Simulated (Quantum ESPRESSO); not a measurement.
# GaP/InP(110) interfaces, stepped through the in-plane cubic lattice constant, part 7 of 11

What law, if any, do the results for GaP/InP(110) interfaces follow against the in-plane cubic lattice constant?

Quantum ESPRESSO 7.5; plane-wave DFT, LDA, GBRV ultrasoft pseudopotentials.

So far. Step 6 (SCF with pw.x, 5.371 Å): By band count these two levels touch or overlap: there is no gap, and they are no band edges. Step 11 (Variable-cell relaxation, 5.445 Å):  The last row is no step: it is a fresh SCF in the final cell with a new plane-wave basis, +1 meV from the row before.

## (13) Relaxing cell and ions, 5.445 Å

System of this step: InP, held at a = 5.445 Å in the (110) plane. It takes space group Imm2 (No. 44, orthorhombic). The conventional cell has a = 3.850 Å, b = 4.319 Å, c = 5.445 Å, α = 90.00°, β = 90.00°, γ = 90.00°. Nearest to In lie 4 P at 2.36 to 2.55 Å. P has 4 In at 2.36 to 2.55 Å nearest. Farther neighbours are not listed.

The input, m1.relax.in:

```
&control
  prefix = 'm1.relax'
  outdir = './out'
  pseudo_dir = './pseudo'
  nstep = 70
  forc_conv_thr = 0.0004
  calculation = 'vc-relax'
/
&system
  ibrav = 0
  nat = 4
  ntyp = 2
  ecutwfc = 48
  ecutrho = 240
  occupations = 'smearing'
  smearing = 'fd'
  degauss = 0.002
/
&electrons
  conv_thr = 1e-09
  mixing_beta = 0.4
  electron_maxstep = 120
/
&ions
/
&cell
  cell_dofree = 'z'
  press_conv_thr = 0.4
/
ATOMIC_SPECIES
  In  114.8180  in_lda_v1.4.uspp.F.UPF
  P   30.9738  p_lda_v1.5.uspp.F.UPF
CELL_PARAMETERS angstrom
  5.44500000000000 0.00000000000000 0.00000000000000
  0.00000000000000 3.85019642356075 0.00000000000000
  0.00000000000000 0.00000000000000 4.31915034795045
ATOMIC_POSITIONS crystal
  In  0.000000000000 0.000000000000 0.000000000000
  P   0.250000000000 0.500000000000 0.000000000000
  In  0.500000000000 0.500000000000 0.500000000000
  P   0.750000000000 0.000000000000 0.500000000000
K_POINTS automatic
  3 4 4 0 0 0
```

Started as:

```sh
> OMP_NUM_THREADS=1 mpirun -n 4 pw.x -nk 2 -in m1.relax.in > m1.relax.out
```

Log:

```text
[banner, memory and clock lines left out]
Program PWSCF v.7.5 starts
[...]
Message from routine setup:
[...]
number of electrons       =        36.00
     number of Kohn-Sham states=           22
     kinetic-energy cutoff     =      48.0000  Ry
     charge density cutoff     =     240.0000  Ry
[...]
number of k points=    18  Fermi-Dirac smearing, width (Ry)=  0.0020
[...]
Dense  grid:    38325 G-vectors     FFT dimensions: (  54,  36,  45)
[...]
Starting wfcs are   26 randomized atomic wfcs
[...]
estimated scf accuracy    <       5.18862923 Ry
[...]
estimated scf accuracy    <       0.06376795 Ry
[...]
estimated scf accuracy    <       0.01589647 Ry
[...]
estimated scf accuracy    <       0.00187683 Ry
[...]
estimated scf accuracy    <       0.00087053 Ry
[...]
estimated scf accuracy    <       0.00000665 Ry
[...]
estimated scf accuracy    <       0.00000099 Ry
[...]
estimated scf accuracy    <       0.00000151 Ry
[...]
estimated scf accuracy    <       0.00000002 Ry
[...]
estimated scf accuracy    <       0.00000006 Ry
[...]
the Fermi energy is     8.5989 ev
!    total energy              =    -297.36721605 Ry
     estimated scf accuracy    <          6.4E-10 Ry
     smearing contrib. (-TS)   =      -0.00000001 Ry
     internal energy E=F+TS    =    -297.36721604 Ry
[...]
one-electron contribution =    -102.11185200 Ry
     hartree contribution      =      76.86779129 Ry
     xc contribution           =     -86.55410931 Ry
     ewald contribution        =    -185.56904602 Ry
     convergence has been achieved in  11 iterations
[...]
Total force =     0.111326     Total SCF correction =     0.000048
[...]
estimated scf accuracy    <       0.00027706 Ry
[...]
estimated scf accuracy    <       0.00005241 Ry
[...]
estimated scf accuracy    <       0.00000534 Ry
[...]
estimated scf accuracy    <       0.00000038 Ry
[...]
estimated scf accuracy    <       0.00000003 Ry
[...]
estimated scf accuracy    <       0.00000001 Ry
[...]
the Fermi energy is     8.6673 ev
!    total energy              =    -297.37717296 Ry
     estimated scf accuracy    <          2.6E-10 Ry
     smearing contrib. (-TS)   =      -0.00000074 Ry
     internal energy E=F+TS    =    -297.37717222 Ry
[...]
one-electron contribution =    -101.17323548 Ry
     hartree contribution      =      76.49195698 Ry
     xc contribution           =     -86.55059876 Ry
     ewald contribution        =    -186.14529496 Ry
     convergence has been achieved in   7 iterations
[...]
Total force =     0.061952     Total SCF correction =     0.000056
[...]
estimated scf accuracy    <       0.00028192 Ry
[...]
estimated scf accuracy    <       0.00005572 Ry
[...]
estimated scf accuracy    <       0.00000545 Ry
[...]
estimated scf accuracy    <       0.00000043 Ry
[...]
estimated scf accuracy    <       0.00000002 Ry
[...]
estimated scf accuracy    <          3.2E-09 Ry
[...]
the Fermi energy is     8.6698 ev
!    total energy              =    -297.38155107 Ry
     estimated scf accuracy    <          5.2E-11 Ry
     smearing contrib. (-TS)   =      -0.00004132 Ry
     internal energy E=F+TS    =    -297.38150975 Ry
[...]
one-electron contribution =    -100.60270316 Ry
     hartree contribution      =      76.23546781 Ry
     xc contribution           =     -86.53940767 Ry
     ewald contribution        =    -186.47486672 Ry
     convergence has been achieved in   7 iterations
[...]
Total force =     0.010862     Total SCF correction =     0.000028
[...]
estimated scf accuracy    <       0.00002867 Ry
[...]
estimated scf accuracy    <       0.00000306 Ry
[...]
estimated scf accuracy    <       0.00000063 Ry
[...]
estimated scf accuracy    <       0.00000005 Ry
[...]
estimated scf accuracy    <          3.1E-09 Ry
[...]
estimated scf accuracy    <          1.7E-10 Ry
[...]
the Fermi energy is     8.5979 ev
!    total energy              =    -297.38206726 Ry
     estimated scf accuracy    <          2.9E-11 Ry
     smearing contrib. (-TS)   =      -0.00009364 Ry
     internal energy E=F+TS    =    -297.38197361 Ry
[...]
one-electron contribution =    -100.86540556 Ry
     hartree contribution      =      76.30227226 Ry
     xc contribution           =     -86.52443687 Ry
     ewald contribution        =    -186.29440345 Ry
     convergence has been achieved in   7 iterations
[...]
Total force =     0.002512     Total SCF correction =     0.000027
[...]
estimated scf accuracy    <       0.00005389 Ry
[...]
estimated scf accuracy    <       0.00000290 Ry
[...]
estimated scf accuracy    <       0.00000077 Ry
[...]
estimated scf accuracy    <       0.00000007 Ry
[...]
estimated scf accuracy    <          6.3E-09 Ry
[...]
estimated scf accuracy    <          1.8E-10 Ry
[...]
estimated scf accuracy    <          3.9E-11 Ry
[...]
the Fermi energy is     8.4955 ev
!    total energy              =    -297.38247503 Ry
     estimated scf accuracy    <          6.7E-12 Ry
     smearing contrib. (-TS)   =      -0.00011458 Ry
     internal energy E=F+TS    =    -297.38236045 Ry
[...]
one-electron contribution =    -101.32465219 Ry
     hartree contribution      =      76.43526639 Ry
     xc contribution           =     -86.50427059 Ry
     ewald contribution        =    -185.98870406 Ry
     convergence has been achieved in   8 iterations
[...]
Total force =     0.000447     Total SCF correction =     0.000004
[...]
estimated scf accuracy    <       0.00008850 Ry
[...]
estimated scf accuracy    <       0.00000426 Ry
[...]
estimated scf accuracy    <       0.00000103 Ry
[...]
estimated scf accuracy    <       0.00000011 Ry
[...]
estimated scf accuracy    <          6.8E-09 Ry
[...]
estimated scf accuracy    <          1.1E-09 Ry
[...]
estimated scf accuracy    <          5.8E-11 Ry
[...]
estimated scf accuracy    <          1.5E-11 Ry
[...]
the Fermi energy is     8.3480 ev
!    total energy              =    -297.38272463 Ry
     estimated scf accuracy    <          4.2E-13 Ry
     smearing contrib. (-TS)   =      -0.00006507 Ry
     internal energy E=F+TS    =    -297.38265956 Ry
[...]
one-electron contribution =    -102.03281878 Ry
     hartree contribution      =      76.64840380 Ry
     xc contribution           =     -86.47610143 Ry
     ewald contribution        =    -185.52214314 Ry
     convergence has been achieved in   9 iterations
[...]
Total force =     0.002159     Total SCF correction =     0.000001
[...]
estimated scf accuracy    <       0.00000048 Ry
[...]
estimated scf accuracy    <       0.00000007 Ry
[...]
estimated scf accuracy    <          7.7E-09 Ry
[...]
estimated scf accuracy    <          1.2E-09 Ry
[...]
estimated scf accuracy    <          3.2E-11 Ry
[...]
the Fermi energy is     8.3399 ev
!    total energy              =    -297.38273094 Ry
     estimated scf accuracy    <          7.1E-12 Ry
     smearing contrib. (-TS)   =      -0.00006697 Ry
     internal energy E=F+TS    =    -297.38266397 Ry
[...]
one-electron contribution =    -102.09454562 Ry
     hartree contribution      =      76.67051935 Ry
     xc contribution           =     -86.47494424 Ry
     ewald contribution        =    -185.48369346 Ry
     convergence has been achieved in   6 iterations
[...]
Total force =     0.000807     Total SCF correction =     0.000007
[...]
estimated scf accuracy    <       0.00000012 Ry
[...]
estimated scf accuracy    <       0.00000002 Ry
[...]
estimated scf accuracy    <          2.3E-09 Ry
[...]
estimated scf accuracy    <          2.9E-10 Ry
[...]
estimated scf accuracy    <          2.1E-11 Ry
[...]
estimated scf accuracy    <          1.1E-11 Ry
[...]
the Fermi energy is     8.3384 ev
!    total energy              =    -297.38273129 Ry
     estimated scf accuracy    <          5.4E-13 Ry
     smearing contrib. (-TS)   =      -0.00006937 Ry
     internal energy E=F+TS    =    -297.38266192 Ry
[...]
one-electron contribution =    -102.11463276 Ry
     hartree contribution      =      76.67854602 Ry
     xc contribution           =     -86.47487313 Ry
     ewald contribution        =    -185.47170204 Ry
     convergence has been achieved in   7 iterations
[...]
Total force =     0.000006     Total SCF correction =     0.000001
[...]
number of electrons       =        36.00
     number of Kohn-Sham states=           22
     kinetic-energy cutoff     =      48.0000  Ry
     charge density cutoff     =     240.0000  Ry
[...]
number of k points=    18  Fermi-Dirac smearing, width (Ry)=  0.0020
[...]
Dense  grid:    38869 G-vectors     FFT dimensions: (  54,  36,  45)
[...]
Starting wfcs are   26 randomized atomic wfcs
[...]
estimated scf accuracy    <       5.53270423 Ry
[...]
estimated scf accuracy    <       0.08579329 Ry
[...]
estimated scf accuracy    <       0.01771400 Ry
[...]
estimated scf accuracy    <       0.00268877 Ry
[...]
estimated scf accuracy    <       0.00248421 Ry
[...]
estimated scf accuracy    <       0.00028842 Ry
[...]
estimated scf accuracy    <       0.00000864 Ry
[...]
estimated scf accuracy    <       0.00000151 Ry
[...]
estimated scf accuracy    <       0.00000015 Ry
[...]
estimated scf accuracy    <          8.6E-09 Ry
[...]
estimated scf accuracy    <          5.0E-09 Ry
[...]
estimated scf accuracy    <          3.9E-11 Ry
[...]
estimated scf accuracy    <          2.4E-11 Ry
[...]
the Fermi energy is     8.3384 ev
!    total energy              =    -297.38289799 Ry
     estimated scf accuracy    <          2.1E-12 Ry
     smearing contrib. (-TS)   =      -0.00006937 Ry
     internal energy E=F+TS    =    -297.38282862 Ry
[...]
one-electron contribution =    -102.11492860 Ry
     hartree contribution      =      76.67871697 Ry
     xc contribution           =     -86.47491496 Ry
     ewald contribution        =    -185.47170204 Ry
     convergence has been achieved in  14 iterations
[...]
Total force =     0.000003     Total SCF correction =     0.000001
[...]
```

Run time: 72 s. Hardware: 4 MPI ranks of Arm Neoverse V1, shared host; peak memory 0.37 GiB; 4.8 min of CPU time.

Step by step:

```tsv
step	energy less that of the first step (eV)	largest force (eV/Å)	volume (Å³)
1	0.0000	1.4312	90.55
2	-0.1355	0.7965	90.12
3	-0.1950	0.1397	90.00
4	-0.2021	0.0324	90.34
5	-0.2076	0.0058	90.85
6	-0.2110	0.0278	91.62
7	-0.2111	0.0104	91.67
8	-0.2111	0.0001	91.69
9	-0.2134	0.0000	91.69
```

```tsv
cell as run	before	after	change
a (Å)	5.445	5.445	+0.0 %
b (Å)	3.850	3.850	+0.0 %
c (Å)	4.319	4.373	+1.3 %
volume (Å³/atom)	22.64	22.92	+1.3 %
```

The atoms that moved most (Å, as changes of fractional coordinates times the final cell):

```tsv
atom	dx	dy	dz	length
In3	-0.082	0.000	0.000	0.082
P4	0.082	0.000	0.000	0.082
P2	0.082	0.000	0.000	0.082
In1	-0.082	0.000	0.000	0.082
```

The relaxed structure:

```cif
data_structure
_symmetry_space_group_name_H-M 'P 1'
_symmetry_Int_Tables_number 1
_cell_length_a 5.4450
_cell_length_b 3.8502
_cell_length_c 4.3734
_cell_angle_alpha 90.000
_cell_angle_beta 90.000
_cell_angle_gamma 90.000
_cell_volume 91.69
loop_
_atom_site_label
_atom_site_type_symbol
_atom_site_fract_x
_atom_site_fract_y
_atom_site_fract_z
_atom_site_occupancy
In1 In 0.98491 0.00000 0.00000 1
P2 P 0.26509 0.50000 0.00000 1
In3 In 0.48491 0.50000 0.50000 1
P4 P 0.76509 0.00000 0.50000 1
```

 The last row is no step: it is a fresh SCF in the final cell with a new plane-wave basis, -2 meV from the row before.

This step gave:

| Property | Result |
| --- | --- |
| free energy | -4046.1005 eV |
| energy at zero smearing | -4046.1000 eV |
| Fermi energy | 8.338 eV |

## (14) SCF with pw.x, 5.445 Å

The input, m1.bulk.in:

```
&control
  prefix = 'm1.bulk'
  outdir = './out'
  pseudo_dir = './pseudo'
  calculation = 'scf'
  tprnfor = .true.
/
&system
  ibrav = 0
  nat = 4
  ntyp = 2
  ecutwfc = 40
  ecutrho = 200
  occupations = 'smearing'
  smearing = 'fd'
  degauss = 0.002
  nbnd = 22
/
&electrons
  conv_thr = 1e-09
  mixing_beta = 0.4
  electron_maxstep = 120
/
ATOMIC_SPECIES
  In  114.8180  in_lda_v1.4.uspp.F.UPF
  P   30.9738  p_lda_v1.5.uspp.F.UPF
CELL_PARAMETERS angstrom
  5.44500000000000 0.00000000000000 0.00000000000000
  0.00000000000000 3.85019642400000 0.00000000000000
  0.00000000000000 0.00000000000000 4.37339175200000
ATOMIC_POSITIONS crystal
  In  -0.015087616200 0.000000000000 0.000000000000
  P   0.265088474400 0.500000000000 0.000000000000
  In  0.484910148900 0.500000000000 0.500000000000
  P   0.765088992900 0.000000000000 0.500000000000
K_POINTS automatic
  6 8 8 0 0 0
```

Started as:

```sh
> OMP_NUM_THREADS=1 mpirun -n 4 pw.x -nk 4 -in m1.bulk.in > m1.bulk.out
```

Log:

```text
[banner, memory and clock lines left out]
Program PWSCF v.7.5 starts
[...]
Message from routine setup:
[...]
number of electrons       =        36.00
     number of Kohn-Sham states=           22
     kinetic-energy cutoff     =      40.0000  Ry
     charge density cutoff     =     200.0000  Ry
[...]
number of k points=   100  Fermi-Dirac smearing, width (Ry)=  0.0020
[...]
Dense  grid:    29559 G-vectors     FFT dimensions: (  48,  36,  40)
[...]
Starting wfcs are   26 randomized atomic wfcs
[...]
estimated scf accuracy    <       5.15290089 Ry
[...]
estimated scf accuracy    <       0.07019816 Ry
[...]
estimated scf accuracy    <       0.01595151 Ry
[...]
estimated scf accuracy    <       0.00177135 Ry
[...]
estimated scf accuracy    <       0.00059747 Ry
[...]
estimated scf accuracy    <       0.00005991 Ry
[...]
estimated scf accuracy    <       0.00000141 Ry
[...]
estimated scf accuracy    <       0.00000149 Ry
[...]
estimated scf accuracy    <       0.00000001 Ry
[...]
estimated scf accuracy    <       0.00000002 Ry
[...]
estimated scf accuracy    <          1.7E-09 Ry
[...]
the Fermi energy is     8.3572 ev
!    total energy              =    -297.38084130 Ry
     estimated scf accuracy    <          4.5E-11 Ry
     smearing contrib. (-TS)   =      -0.00002781 Ry
     internal energy E=F+TS    =    -297.38081350 Ry
[...]
one-electron contribution =    -102.11411030 Ry
     hartree contribution      =      76.67949673 Ry
     xc contribution           =     -86.47449789 Ry
     ewald contribution        =    -185.47170204 Ry
     convergence has been achieved in  12 iterations
[...]
Total force =     0.006163     Total SCF correction =     0.000024
[...]
```

It took 36 s on 4 MPI ranks; peak memory 0.41 GiB; 2.4 min of CPU time.

Read from the output:

```
free energy                          : -4046.0725 eV
energy at zero smearing              : -4046.0723 eV
Fermi energy                         : 8.357 eV
valence top, on the run's zero       : 8.319 eV
conduction bottom, on the run's zero : 8.396 eV
gap by band count                    : 0.07641 eV
```

[end of part 7 of 11]

[Logs are printed without paths, hosts, clocks, repeated set-up lines and the standing remarks that a program may print on its own settings, such as how far it seeks lower states.]

[Hosts, paths, dates, database ids (printed as entryN), source tags and the programs' standing remarks are cut or masked in the printed files.]

[Maps of the electrostatic potential energy from the unnamed code leave out the sawtooth potential of an applied field or a dipole correction, so their vacuum need not be flat; planar profiles and work functions include it.]
